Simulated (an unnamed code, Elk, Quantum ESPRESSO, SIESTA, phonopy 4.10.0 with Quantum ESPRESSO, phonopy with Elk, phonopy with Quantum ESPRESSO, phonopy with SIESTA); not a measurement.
## KBe (Pm-3m): zone-centre modes from displaced atoms

Wanted: relaxed cell and Γ modes of KBe (Pm-3m), from more than one program.

Main program and level: Quantum ESPRESSO 7.5; DFT PBE, scalar-relativistic, plane waves, JTH PAW pseudopotentials (first level).

The structure was built from a prototype and need not be the compound's stable phase.

## 1. The starting structure

Symmetry: Pm-3m, No. 221, cubic system. Conventional cell: a = 4.236 Å, b = 4.236 Å, c = 4.236 Å, α = 90.00°, β = 90.00°, γ = 90.00°. Be has 8 K at 3.67 Å nearest. Nearest to K lie 8 Be at 3.67 Å. Farther neighbours are not listed.

## 2. A probe with smearing

A cheap run with smearing and empty bands tells whether the crystal has a gap, which sets the smearing width and the k meshes later on.

This step: DFT PBE, scalar-relativistic, plane waves, PAW; PAW set soft_1 (unnamed code).

Contents of input.yaml:

```yaml
crystal:
  lattice:
    - [4.23582358, 0.0, 0.0]
    - [0.0, 4.23582358, 0.0]
    - [0.0, 0.0, 4.23582358]
  atoms:
    - { symbol: Be, position: [0.0, 0.0, 0.0] }
    - { symbol: K, position: [0.5, 0.5, 0.5] }
kpoints:
  mp_grid: { grid: [4, 4, 4] }
hamiltonian:
  xc: pbe
  pseudopotentials: { kind: paw, paw: { folder: soft_1 } }
scf:
  occupations: { method: gaussian, width: 0.1 }
output:
  forces: true
  stress: true
  eigenvalues: true
```

On the command line:

```bash
$ dft run input.yaml --threads 2 --pin off --max-ram 5120MiB --backend cpu --events-out ev --progress --plain --runs-dir out
```

Numbers of over 12 decimals in the logs are rounded to 6 here.

What it wrote:

```text
Engine: dft, x86_64-unknown-linux-gnu
Pseudopotentials: kind: paw
Pseudopotential: Be, paw, valence charge 2, recommended cutoff 420 eV (normal), soft_1/Be.paw
Pseudopotential: K, paw, valence charge 9, recommended cutoff 420 eV (normal), soft_1/K.paw
Functional definition: PBE
  parameter kappa = 0.804
  parameter beta = 0.066725
  exchange = pbe_x(kappa = kappa, mu = beta*pi^2/3)
  correlation = pbe_c(beta = beta)
Crystal: 2 atoms, lattice volume = 76.000 Å³
Basis set: ecut = 420 eV, 1503 PW (Γ), exchange–correlation on 60×60×60 points (8 copies of the dense FFT grid, shifted against one another)
Bands: 10, of which v1, the nominal top of the filled ones, is band 6 counted from 1 (5 counted from 0)
Symmetry: 48 space group operations
Space group: Pm-3m (ITA 221), of the structure as read, at distance tolerance 4.2e-5 Å
k-points: 10 of 64
Non-local potential: Be, projectors of the file, l = 0: 2, l = 1: 2, l = 2: 1
[...]
E_smearing   = -0.013076  (= −TS)
  E_closure    = 0.000000  (closes the sum)
  Σ components = -1628.178080   (vs F -1628.178080, Δ=0.00e0)
--- Forces (eV/Å), atoms counted from 1 ---
  atom   1  Be    -0.00000000     0.00000000     0.00000000
  atom   2  K      0.00000000    -0.00000000    -0.00000000
  max |Σ_I F_I| component: 2.10e-29 eV/Å
--- Stress (GPa, compression-positive) ---
       -1.472891       0.000000       0.000000
        0.000000      -1.472891       0.000000
        0.000000       0.000000      -1.472891
  P = ⅓ Tr σ = -1.4729 GPa (-14.729 kbar)
--- Band table (eV; the first three rows and the last of 10) ---
  k-point 0: bands = ["-28.9525", "-12.4056", "-12.4056", "-12.4056", "-1.9275", "4.6270", "4.6270", "4.6270", "5.5086", "5.5086"]
  k-point 1: bands = ["-28.9497", "-12.4618", "-12.4004", "-12.4004", "-1.4559", "2.5431", "4.6189", "4.6189", "5.9000", "7.0405"]
  k-point 2: bands = ["-28.9470", "-12.5170", "-12.3951", "-12.3951", "-0.6080", "0.9644", "4.6017", "4.6017", "6.5294", "8.6724"]
  k-point 9: bands = ["-28.9364", "-12.4835", "-12.4835", "-12.4835", "1.2171", "2.3435", "2.3435", "2.3435", "6.7057", "6.7057"]
[key lines of the parts left out:]
SCF converged after 5 iterations
Free energy (F): -1628.178080 eV
Fermi energy:    2.228854 eV
```

Run time: 0.3 s. Hardware: 2 threads of AMD EPYC 9R14 (Zen 4), shared host; peak memory 0.4 GiB; 0.47 s of CPU time.

Worked out from the results:

```
pressure          : -1.473 GPa
volume per atom   : 38.00 Å³
gap on the k-mesh : 0 eV
```

No gap opens on this mesh, so smearing is kept; the start stands at -1.5 GPa.

## 3. The level's own cell, Quantum ESPRESSO PBE

A level has its own equilibrium cell, which is sought here; levels that aren't relaxed below take the first one's cell. Plane waves with JTH PAW potentials: the basis doesn't move with the atoms and converges with the cutoff.

This step: DFT PBE, scalar-relativistic, plane waves, JTH PAW pseudopotentials (Quantum ESPRESSO 7.5).

Contents of relax.py:

```python
import os
import numpy as np
from ase.io import read, write
from ase.calculators.espresso import Espresso, EspressoProfile
from ase.constraints import FixSymmetry
from ase.optimize import BFGS
from ase.filters import FrechetCellFilter

def calculator(label):
    return Espresso(profile=EspressoProfile(command='mpirun -n 2 pw.x -nk 2', pseudo_dir=os.path.abspath('pseudo')), directory=label,
                    pseudopotentials={'Be': 'Be.upf', 'K': 'K.upf'}, kpts=(10, 10, 10),
                    input_data=dict(ecutwfc=68.0, ecutrho=340.0, occupations='smearing', smearing='fd', degauss=0.00735, conv_thr=1e-10,
                                    mixing_beta=0.7, electron_maxstep=200, tprnfor=True, tstress=True))

atoms = read('POSCAR')
atoms.set_constraint(FixSymmetry(atoms, symprec=1e-3))
atoms.calc = calculator('relax')
opt = BFGS(FrechetCellFilter(atoms), trajectory='relax.traj')
if not opt.run(fmax=0.002, steps=80):
    raise RuntimeError('relaxation not converged')
print('cell', atoms.cell.cellpar().round(4), 'volume per atom', round(atoms.get_volume() / len(atoms), 4))
```

Contents of POSCAR:

```
Be K 
 1.0000000000000000
     4.2358235799999999    0.0000000000000000    0.0000000000000000
     0.0000000000000000    4.2358235799999999    0.0000000000000000
     0.0000000000000000    0.0000000000000000    4.2358235799999999
 Be  K  
   1   1
Direct
  0.0000000000000000  0.0000000000000000  0.0000000000000000
  0.5000000000000000  0.5000000000000000  0.5000000000000000
```

On the command line:

```bash
$ python relax.py
```

What it wrote:

```text
[clock times left out]
Step          Energy          fmax
BFGS:    0    -1937.113601        0.304415
BFGS:    1    -1937.117456        0.294255
BFGS:    2    -1937.159943        0.084451
BFGS:    3    -1937.163307        0.008979
BFGS:    4    -1937.163329        0.000358
cell [ 4.0194  4.0194  4.0194 90.     90.     90.    ] volume per atom 32.4667
```

Relaxation path:

```csv
step,energy less that of the first step (eV),volume (Å³)
1,0.0000,76.00
2,-0.0039,75.51
3,-0.0463,62.51
4,-0.0497,65.20
5,-0.0497,64.93
```

```csv
"conventional cell, symmetrised",before,after,change
a (Å),4.236,4.019,-5.1 %
b (Å),4.236,4.019,-5.1 %
c (Å),4.236,4.019,-5.1 %
volume (Å³/atom),38.00,32.47,-14.6 %
```

The relaxed structure:

```
CELL_PARAMETERS angstrom
4.01935 0.00000 0.00000
0.00000 4.01935 0.00000
0.00000 0.00000 4.01935
ATOMIC_POSITIONS crystal
Be 0.00000 0.00000 0.00000
K 0.50000 0.50000 0.50000
```

Worked out from the results:

```yaml
volume_per_atom: 32.47 Å³
```

The cutoff is raised for this step, since the stress converges more slowly than the forces and a low one would shrink the cell.

## 4. Forces on displaced atoms, Quantum ESPRESSO PBE (own cell)

At the zone centre all cells move alike, so single atoms of the unit cell are moved, by 0.01 Å along the few directions that symmetry leaves unlike.

Contents of forces.py:

```python
import os
import numpy as np
from ase.io import read, write
from ase.calculators.espresso import Espresso, EspressoProfile
from glob import glob

def calculator(label):
    return Espresso(profile=EspressoProfile(command='mpirun -n 2 pw.x -nk 2', pseudo_dir=os.path.abspath('pseudo')), directory=label,
                    pseudopotentials={'Be': 'Be.upf', 'K': 'K.upf'}, kpts=(10, 10, 10),
                    input_data=dict(ecutwfc=50.0, ecutrho=250.0, occupations='smearing', smearing='fd', degauss=0.00735, conv_thr=1e-10,
                                    mixing_beta=0.7, electron_maxstep=200, tprnfor=True, tstress=False))

forces = []
for name in sorted(glob('POSCAR-*')):
    atoms = read(name, format='vasp')
    atoms.calc = calculator(name.replace('POSCAR', 'disp'))
    forces.append(atoms.get_forces())
    print(name, 'energy', round(atoms.get_potential_energy(), 6), 'eV  largest force', round(float(abs(forces[-1]).max()), 5), 'eV/A', flush=True)
np.save('forces.npy', np.array(forces))
```

Contents of POSCAR:

```
Be K 
 1.0000000000000000
     4.0193533999999982    0.0000000000000000    0.0000000000000000
     0.0000000000000000    4.0193533999999982    0.0000000000000000
     0.0000000000000000    0.0000000000000000    4.0193533999999982
 Be  K  
   1   1
Direct
  0.0000000000000000  0.0000000000000000  0.0000000000000000
  0.5000000000000000  0.5000000000000000  0.5000000000000000
```

Contents of displace.py:

```python
import phonopy
from phonopy.interface.calculator import read_crystal_structure, write_supercells_with_displacements

cell, info = read_crystal_structure('POSCAR', interface_mode='vasp')
ph = phonopy.Phonopy(cell, supercell_matrix=[1, 1, 1], primitive_matrix='P')
ph.generate_displacements(distance=0.01)
write_supercells_with_displacements('vasp', ph.supercell, ph.supercells_with_displacements)
ph.save('phonopy_disp.yaml')
print(len(ph.supercells_with_displacements), 'displaced supercells of', len(ph.supercell), 'atoms')
```

On the command line:

```bash
$ python displace.py
$ python forces.py
```

What it wrote:

```text
POSCAR-001 energy -1937.150853 eV  largest force 0.00103 eV/A
POSCAR-002 energy -1937.150747 eV  largest force 0.01121 eV/A
```

The largest force components lie between 0.0010 and 0.011 eV/Å; forces this small want a tight SCF. Moving one of two atoms equals moving the other the opposite way, so to first order the two forces should match; they don't, which points to a grid ripple or an electronic state that jumps, and the modes from them can't be trusted.

## 5. Force constants by phonopy, Quantum ESPRESSO PBE (own cell)

Forces over shifts give the constants, symmetry fills in the rest, and the drift of the forces is removed so that the acoustic modes vanish at Γ.

Contents of phonons.py:

```python
import numpy as np
import phonopy

ph = phonopy.load('phonopy_disp.yaml', produce_fc=False, is_nac=False)
f = np.load('forces.npy')
ph.forces = f - f.mean(axis=1, keepdims=True)
ph.produce_force_constants()
ph.symmetrize_force_constants()
ph.run_qpoints([[0, 0, 0]])
print('THz', np.round(ph.qpoints.frequencies[0], 3))
ph.set_irreps([0, 0, 0], degeneracy_tolerance=0.05)
ph.show_irreps()
```

On the command line:

```bash
$ python phonons.py
```

What it wrote:

```text
THz [-0.     0.     0.     4.519  4.519  4.519]

-------------------------------
  Irreducible representations
-------------------------------
q-point: [0. 0. 0.]
Point group: m-3m
Point group at q-point: m-3m

Original rotation matrices:

     1         2         3         4         5         6
 --------  --------  --------  --------  --------  --------
  1  0  0  -1  0  0   0 -1  0   0  1  0  -1  0  0   1  0  0
  0  1  0   0 -1  0   1  0  0  -1  0  0   0 -1  0   0  1  0
  0  0  1   0  0 -1   0  0  1   0  0 -1   0  0  1   0  0 -1

     7         8         9        10        11        12
 --------  --------  --------  --------  --------  --------
  0  1  0   0 -1  0   1  0  0  -1  0  0   0 -1  0   0  1  0
 -1  0  0   1  0  0   0 -1  0   0  1  0  -1  0  0   1  0  0
  0  0  1   0  0 -1   0  0 -1   0  0  1   0  0 -1   0  0  1

    13        14        15        16        17        18
 --------  --------  --------  --------  --------  --------
 -1  0  0   1  0  0   0  1  0   0 -1  0   0  0  1   0  0 -1
  0  1  0   0 -1  0   1  0  0  -1  0  0   1  0  0  -1  0  0
  0  0 -1   0  0  1   0  0 -1   0  0  1   0  1  0   0 -1  0

    19        20        21        22        23        24
 --------  --------  --------  --------  --------  --------
  0  0  1   0  0 -1   0  0  1   0  0 -1   0  0  1   0  0 -1
  0 -1  0   0  1  0  -1  0  0   1  0  0   0  1  0   0 -1  0
  1  0  0  -1  0  0   0 -1  0   0  1  0  -1  0  0   1  0  0

    25        26        27        28        29        30
 --------  --------  --------  --------  --------  --------
  0  0 -1   0  0  1   0  0 -1   0  0  1   0  0 -1   0  0  1
  1  0  0  -1  0  0   0 -1  0   0  1  0  -1  0  0   1  0  0
  0 -1  0   0  1  0  -1  0  0   1  0  0   0  1  0   0 -1  0

    31        32        33        34        35        36
 --------  --------  --------  --------  --------  --------
  0  0 -1   0  0  1   0  1  0   0 -1  0   1  0  0  -1  0  0
[...]
37        38        39        40        41        42
 --------  --------  --------  --------  --------  --------
[...]
43        44        45        46        47        48
 --------  --------  --------  --------  --------  --------
[...]
Transformation matrix:

 1.000  0.000  0.000
 0.000  1.000  0.000
 0.000  0.000  1.000

Rotation matrices after transformation matrix:

     E         i        C4        S4       C4^2       sgh
 --------  --------  --------  --------  --------  --------
[...]
C4        S4       C4^2       sgh       C2        sgd
 --------  --------  --------  --------  --------  --------
[...]
C4^2       sgh       C2        sgd       C3        S6
 --------  --------  --------  --------  --------  --------
[...]
C2        sgd       C3        S6        C4        S4
 --------  --------  --------  --------  --------  --------
[...]
C3        S6        C2        sgd       C3        S6
 --------  --------  --------  --------  --------  --------
[...]
C4        S4        C3        S6        C4        S4
 --------  --------  --------  --------  --------  --------
[...]
0  1  0   0 -1  0   0  0  1   0  0 -1   0  0  1   0  0 -1
  1  0  0  -1  0  0   1  0  0  -1  0  0   0 -1  0   0  1  0

    C3        S6        C2        sgd       C3        S6
 --------  --------  --------  --------  --------  --------
  0 -1  0   0  1  0  -1  0  0   1  0  0   0 -1  0   0  1  0
  0  0  1   0  0 -1   0  0  1   0  0 -1   0  0 -1   0  0  1
 -1  0  0   1  0  0   0  1  0   0 -1  0   1  0  0  -1  0  0

    C2        sgd       C3        S6        C4        S4
 --------  --------  --------  --------  --------  --------
 -1  0  0   1  0  0   0  1  0   0 -1  0   1  0  0  -1  0  0
  0  0 -1   0  0  1   0  0 -1   0  0  1   0  0 -1   0  0  1
  0 -1  0   0  1  0  -1  0  0   1  0  0   0  1  0   0 -1  0

Character table:

  1 (   0.000): T1u
    ( 3,   0.0) ( 3, 180.0) ( 1,   0.0) ( 1, 180.0) ( 1, 180.0) ( 1,   0.0)
    ( 1,   0.0) ( 1, 180.0) ( 1, 180.0) ( 1,   0.0) ( 1, 180.0) ( 1,   0.0)
    ( 1, 180.0) ( 1,   0.0) ( 1, 180.0) ( 1,   0.0) ( 0,   0.0) ( 0,   0.0)
    ( 1, 180.0) ( 1,   0.0) ( 0,   0.0) ( 0,   0.0) ( 1,   0.0) ( 1, 180.0)
    ( 0,   0.0) ( 0,   0.0) ( 1, 180.0) ( 1,   0.0) ( 0,   0.0) ( 0,   0.0)
    ( 1,   0.0) ( 1, 180.0) ( 0,   0.0) ( 0,   0.0) ( 1,   0.0) ( 1, 180.0)
    ( 0,   0.0) ( 0,   0.0) ( 1, 180.0) ( 1,   0.0) ( 0,   0.0) ( 0,   0.0)
    ( 1, 180.0) ( 1,   0.0) ( 0,   0.0) ( 0,   0.0) ( 1,   0.0) ( 1, 180.0)

  4 (   4.519): T1u
    ( 3,   0.0) ( 3, 180.0) ( 1,   0.0) ( 1, 180.0) ( 1, 180.0) ( 1,   0.0)
    ( 1,   0.0) ( 1, 180.0) ( 1, 180.0) ( 1,   0.0) ( 1, 180.0) ( 1,   0.0)
    ( 1, 180.0) ( 1,   0.0) ( 1, 180.0) ( 1,   0.0) ( 0,   0.0) ( 0,   0.0)
    ( 1, 180.0) ( 1,   0.0) ( 0,   0.0) ( 0,   0.0) ( 1,   0.0) ( 1, 180.0)
    ( 0,   0.0) ( 0,   0.0) ( 1, 180.0) ( 1,   0.0) ( 0,   0.0) ( 0,   0.0)
    ( 1,   0.0) ( 1, 180.0) ( 0,   0.0) ( 0,   0.0) ( 1,   0.0) ( 1, 180.0)
    ( 0,   0.0) ( 0,   0.0) ( 1, 180.0) ( 1,   0.0) ( 0,   0.0) ( 0,   0.0)
    ( 1, 180.0) ( 1,   0.0) ( 0,   0.0) ( 0,   0.0) ( 1,   0.0) ( 1, 180.0)
```

Worked out from the results:

* highest optical zone-centre mode (no LO-TO term): 150.7 cm⁻¹
* lowest optical zone-centre mode: 150.7 cm⁻¹

No LO-TO term; unit eigenvectors of the mass-weighted matrix. The modes at Γ (shares of kinetic energy by element, %):

```csv
mode,frequency (cm⁻¹),symmetry,Be %,K %
1,0.0,T1u,19,81
2,0.0,T1u,19,81
3,0.0,T1u,19,81
4,150.7,T1u,81,19
5,150.7,T1u,81,19
6,150.7,T1u,81,19
```

Displacements in mode 6 (150.7 cm⁻¹), the largest set to 1:
```
Be1  0.00  0.00  1.00
K2   0.00  0.00 -0.23
```

The lowest optical mode at Γ lies at 151 cm⁻¹.

## 6. Displaced cells, Elk PBE

An all-electron basis needs no pseudopotential; its forces carry a basis error. Each shift is made both ways, which removes forces left at rest.

This step: DFT PBE, all-electron LAPW, scalar-relativistic valence (Elk 11.2.3 (patched)).

Contents of forces.py:

```python
import os
import numpy as np
from ase.io import read, write
from ase.calculators.elk import ELK, ElkProfile
from glob import glob

def calculator(label):
    return ELK(profile=ElkProfile(command='elk', sppath=os.path.abspath('species') + '/'), directory=label, tasks=[0], xctype=20, ngridk=np.array((10, 10, 10)),
               rgkmax=8.0, gmaxvr=14.0, lmaxo=8, lmaxapw=10, stype=3, swidth=0.00367, epspot=1e-8, epsengy=1e-6, maxscl=200, mixtype=3, nempty=6)

forces = []
for name in sorted(glob('POSCAR-*')):
    atoms = read(name, format='vasp')
    atoms.calc = calculator(name.replace('POSCAR', 'disp'))
    forces.append(atoms.get_forces())
    print(name, 'energy', round(atoms.get_potential_energy(), 6), 'eV  largest force', round(float(abs(forces[-1]).max()), 5), 'eV/A', flush=True)
np.save('forces.npy', np.array(forces))
```

POSCAR is that of step 4.

displace.py, as its differences from that of step 4:

```diff
@@ -5,3 +5,3 @@
 ph = phonopy.Phonopy(cell, supercell_matrix=[1, 1, 1], primitive_matrix='P')
-ph.generate_displacements(distance=0.01)
+ph.generate_displacements(distance=0.03, is_plusminus=True)
 write_supercells_with_displacements('vasp', ph.supercell, ph.supercells_with_displacements)
```

On the command line:

```bash
$ python displace.py
$ OMP_NUM_THREADS=2 python forces.py
```

What it wrote:

```text
POSCAR-001 energy -16784.240959 eV  largest force 0.03439 eV/A
POSCAR-002 energy -16784.240959 eV  largest force 0.03436 eV/A
POSCAR-003 energy -16784.240959 eV  largest force 0.03436 eV/A
POSCAR-004 energy -16784.240959 eV  largest force 0.03439 eV/A
```

Numbers from this step:

- net force left over, by displaced cell: 0, 0, 0, 0 eV/Å

The largest force component is 0.034 eV/Å.

(Part 1 of 2 ends here.)

[Host names and launcher messages were left out of these logs when they were recorded.]

[Logs are printed without paths, hosts, clocks, repeated set-up lines and the standing remarks that a program may print on its own settings, such as how far it seeks lower states.]

[Hosts, paths, dates, database ids (printed as entryN), source tags and the programs' standing remarks are cut or masked in the printed files.]
